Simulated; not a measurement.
Computed results, one entry a study.

BiSb (model cell, started as rocksalt type): relaxing the cell for a phonon run. It takes space group Fm-3m (No. 225, cubic). Conventional cell: a = 6.396 Å, b = 6.396 Å, c = 6.396 Å, α = 90.00°, β = 90.00°, γ = 90.00°. Nearest to Bi lie 6 Sb at 3.20 Å. Nearest to Sb lie 6 Bi at 3.20 Å. Farther neighbours are not listed. The calculation used DFT PBE, scalar-relativistic, plane waves, PAW, with cutoff 420 eV, 12×12×12 k-mesh, Methfessel-Paxton occupations, smearing width 0.15 eV in one of its runs. The space group after relaxation (within 0.01 Å) is Fm-3m and the lattice constant a is 6.396 Å. The lattice constant b is 6.396 Å. The lattice constant c is 6.396 Å. The volume per atom is 32.7 Å³. It took 3 runs, 9.2 s in all on 4 threads of Arm Neoverse V2, shared host (the runs of this entry). The forces vanish by symmetry and the pressure is -0.006 GPa, within the tolerances set. The cell now holds 32.70 Å³/atom. The relaxation keeps the symmetry of its start, so it says nothing on stability against lower symmetry. The structure was built from a prototype and need not be the compound's stable phase. Spin-orbit coupling is left out, which can matter for the heavy elements here. The starting cell was built on a prototype and not taken from a measurement, so the phase need not exist.

[Hosts, paths, dates, database ids (printed as entryN), source tags and the programs' standing remarks are cut or masked in the printed files.]
